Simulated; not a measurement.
# SnS2/SnS2 (1T bilayer): the gap up the ladder of methods

Wanted: a ladder of band gaps for SnS2/SnS2 (1T bilayer), cheapest first.

Main program and level: unnamed code; density functionals, hybrids and G0W0, plane waves, PAW.

Most raw output is cut from this account.

**1. Set-up**

The cell holds 6 atoms: 2 Sn and 4 S. Cell: a = 3.625 Å, b = 3.625 Å, c = 40.700 Å, α = 90.0°, β = 90.0°, γ = 120.0°. Regions: layer 1 (SnS2), 3 atoms (1 Sn and 2 S); layer 2 (SnS2), 3 atoms (1 Sn and 2 S). Vacuum lies along c.

The structure was relaxed with LDA. The runs that relaxed it are not among those shown. The Coulomb interaction is cut off across the vacuum.

**2. LDA on the 6×6×1 mesh**

Levels along a band path, at the cheap level, show where the edges lie and whether the meshes to come will hold them.

This step: DFT, LDA, plane waves, PAW; PAW set soft_1.

Contents of input.yaml:

```yaml
crystal:
  lattice:
    - [3.6253644317, 0.0, 0.0]
    - [-1.8126822159, 3.1396576958, 0.0]
    - [0.0, 0.0, 40.7]
  atoms:
    - { symbol: Sn, position: [0.0, 0.0, 0.4284781192] }
    - { symbol: S, position: [0.3333333333, 0.6666666667, 0.4644978427] }
    - { symbol: S, position: [0.6666666667, 0.3333333333, 0.3925396958] }
    - { symbol: Sn, position: [0.3333333333, 0.6666666667, 0.5715218808] }
    - { symbol: S, position: [0.6666666667, 0.3333333333, 0.6074603042] }
    - { symbol: S, position: [0.0, 0.0, 0.5355021573] }
  periodic: [true, true, false]
kpoints:
  mp_grid: { grid: [6, 6, 1] }
  band_path:
    path:
      - [0, 0, 0]
      - [0.5, 0, 0]
      - [0.3333333333333, 0.3333333333333, 0]
      - [0, 0, 0]
    npoints: 10
hamiltonian:
  xc: lda
  pseudopotentials: { kind: paw, paw: { folder: soft_1 }, xc_functional: pbe }
scf:
  occupations: { method: fermi_dirac, width: 0.02 }
  n_extra_bands: 6
output:
  eigenvalues: true
  write_density: true
  write_potential: true
  elf: true
  volumetric_format: npy
```

Command:

```sh
dft run input.yaml --threads 4 --pin off --max-ram 17510MiB --backend cpu --events-out ev --progress --plain --runs-dir out
```

Run time: 7.2 s. Hardware: 4 threads of Arm Neoverse V1, shared host; peak memory 0.76 GiB; 27 s of CPU time.

Numbers from this step:

```yaml
filled_bands: 26
gap: 1.180 eV
valence_top_at: k = (0.150, 0.000, 0.000)
conduction_bottom_at: M
least_direct_gap: 1.420 eV
cell_height: 40.7 Å
thickness_between_outer_atoms: 8.747 Å
ionisation_potential_top_face: 6.850 eV
electron_affinity_top_face: 5.670 eV
```

The gap is indirect, with the least direct gap 0.24 eV higher.

**3. LDA+SOC on the 6×6×1 mesh**

Spin-orbit coupling can split or shift the edges; a non-collinear run measures by how much.

This step: DFT, LDA with spin-orbit coupling, plane waves, PAW; PAW set soft_1.

Edit input.yaml of step 2 so:

```diff
@@ -17,18 +17,17 @@
     path:
-      - [0, 0, 0]
-      - [0.5, 0, 0]
-      - [0.3333333333333, 0.3333333333333, 0]
-      - [0, 0, 0]
-    npoints: 10
+      - [0.0, 0.0, 0.0]
+      - [0.5, 0.0, 0.0]
+      - [0.3333333333, 0.3333333333, 0.0]
+      - [0.15, 0.0, 0.0]
+    npoints: 1
 hamiltonian:
   xc: lda
-  pseudopotentials: { kind: paw, paw: { folder: soft_1 }, xc_functional: pbe }
+  pseudopotentials: { kind: paw_fr, paw: { folder: soft_1 }, xc_functional: pbe }
 scf:
   occupations: { method: fermi_dirac, width: 0.02 }
-  n_extra_bands: 6
+  n_extra_bands: 12
+magnetization:
+  noncollinear: true
+  spin_orbit: true
 output:
   eigenvalues: true
-  write_density: true
-  write_potential: true
-  elf: true
-  volumetric_format: npy
```

Run time: 32 s. Hardware: 4 threads; peak memory 1.8 GiB.

This step gave:

```yaml
gap: 1.183 eV
valence_top_at: k = (0.150, 0.000, 0.000)
conduction_bottom_at: M
least_direct_gap: 1.413 eV
cell_height: 40.7 Å
thickness_between_outer_atoms: 8.747 Å
ionisation_potential_top_face: 6.846 eV
electron_affinity_top_face: 5.664 eV
```

The gap is that of LDA.

**4. HSE06 on the 6×6×1 mesh**

The screened hybrid is the usual rung above semilocal functionals: a quarter of exact exchange, cut off beyond a few ångström.

This step: DFT, HSE06, plane waves, PAW; PAW set soft_1.

input.yaml, the sections that differ from step 3:

```yaml
hamiltonian:
  xc: hse06
  pseudopotentials: { kind: paw, paw: { folder: soft_1 } }
scf:
  occupations: { method: fixed }
  n_extra_bands: 6
output:
  eigenvalues: true
  write_density: true
  write_potential: true
  elf: true
  volumetric_format: npy
# crystal, kpoints: as in step 3
# magnetization: removed
```

It took 2.6 min on 4 threads; peak memory 7 GiB.

Numbers from this step:

```
gap                             : 2.200 eV
valence top at                  : k = (0.150, 0.000, 0.000)
conduction bottom at            : M
least direct gap                : 2.464 eV
ionisation potential (top face) : 7.310 eV
electron affinity (top face)    : 5.111 eV
```

The gap stands +1.02 eV against LDA.

**5. G0W0@LDA, 6×6×1 mesh, 683 empty bands, screening to 75 eV, PAW set soft_1 files**

G0W0 replaces the xc potential by the self-energy, built once from these orbitals. Only a window of levels is corrected, while the sums run over the empty bands that the input names. This step takes PAW set soft_1 files.

This step: G0W0 on LDA, plane waves, PAW; PAW set soft_1.

Contents of input.yaml:

```yaml
crystal:
  lattice:
    - [3.6253644317, 0.0, 0.0]
    - [-1.8126822159, 3.1396576958, 0.0]
    - [0.0, 0.0, 40.7]
  atoms:
    - { symbol: Sn, position: [0.0, 0.0, 0.4284781192] }
    - { symbol: S, position: [0.3333333333, 0.6666666667, 0.4644978427] }
    - { symbol: S, position: [0.6666666667, 0.3333333333, 0.3925396958] }
    - { symbol: Sn, position: [0.3333333333, 0.6666666667, 0.5715218808] }
    - { symbol: S, position: [0.6666666667, 0.3333333333, 0.6074603042] }
    - { symbol: S, position: [0.0, 0.0, 0.5355021573] }
  periodic: [true, true, false]
kpoints:
  mp_grid: { grid: [6, 6, 1] }
hamiltonian:
  xc: lda
  pseudopotentials: { kind: paw, paw: { folder: soft_1 }, xc_functional: pbe }
scf:
  occupations: { method: fixed }
  convergence: { dr2_threshold: 1.0e-10 }
gw:
  n_empty_bands: 683
  ecut_chi: 75.0
  qp_bands: [v2, c2]
  qp_kpoints: band_edges
  screening: { model: contour_deformation }
```

Run time: 10 min. Hardware: 4 threads; peak memory 5.3 GiB.

This step gave:

| Quantity | Value |
| --- | --- |
| bands summed | 709 |
| plane waves in the screening matrix | 723 |
| G0W0 gap on the mesh | 2.327 eV |
| k of the valence top | 0, 0.1667, 0 |
| k of the conduction bottom | 0, -0.5, 0 |
| starting gap on the mesh | 1.182 eV |
| least direct G0W0 gap on the computed points | 2.596 eV |

The gap on the mesh goes from 1.18 eV to 2.33 eV, a correction of +1.15 eV. Between the two edge states, bare exchange in place of the xc potential would open the gap by 6.02 eV, and correlation takes back 4.88 eV.

**6. Gap and cost by level**

Times are wall times on 4 threads of Arm Neoverse V1, shared host, good to a factor of about two. G0W0 rows are gaps on the mesh, lowered by the amount that the mesh misses the start's edges, a rough step that assumes the same correction there, and left as they are where G0W0 moved an edge. Each GW time includes its own self-consistent start, and the row with a band path holds that path's cost.

```csv
level,mesh,"empty bands, cutoff",gap (eV),least direct gap (eV),time
LDA,6×6×1,-,1.18,1.42,7.2 s
LDA+SOC,6×6×1,-,1.18,1.41,32 s
HSE06,6×6×1,-,2.20,2.46,2.6 min
G0W0@LDA,6×6×1,"683, 75 eV",2.32,-,10 min
```

**7. Outcome**

| Quantity | Value |
| --- | --- |
| LDA | 1.18 eV |
| LDA+SOC | 1.18 eV |
| HSE06 | 2.20 eV |
| G0W0@LDA | 2.32 eV (709 bands) |
| how G0W0 is read | gap on the mesh, lowered by the amount that the mesh misses the start's edges, a rough step that assumes the same correction there |
| known limits | not at the basis limit; coarse mesh for a sheet; no spin-orbit coupling |

In words: The lowest rung within 0.25 eV of G0W0@LDA is HSE06 (2.20 eV). Of the functionals, HSE06 lies nearest G0W0@LDA (−0.13 eV), at 0.26 times its time. Spin-orbit coupling changes the LDA gap by +0.003 eV; only rows marked SOC hold it. Bands and cutoff are finite, so the gap is not at the basis limit. The miss can reach some tenths of an eV and take either sign; the mesh is an error of its own. The mesh in the plane is coarse for a sheet; gap and any exciton binding can still move on denser ones.

[Paths, hosts, dates, memory and timing lines, banners, echoed tables and standing remarks are left out of the program output.]

[Logs are printed without paths, hosts, clocks, repeated set-up lines and the standing remarks that a program may print on its own settings, such as how far it seeks lower states.]

[Runs of the session that timed out or met a known fault of the program may be left out.]

[Cells called generated may have been cut or substituted from an entry of the Crystallography Open Database or the Materials Project.]

[Hosts, paths, dates, database ids (printed as entryN), source tags and the programs' standing remarks are cut or masked in the printed files.]
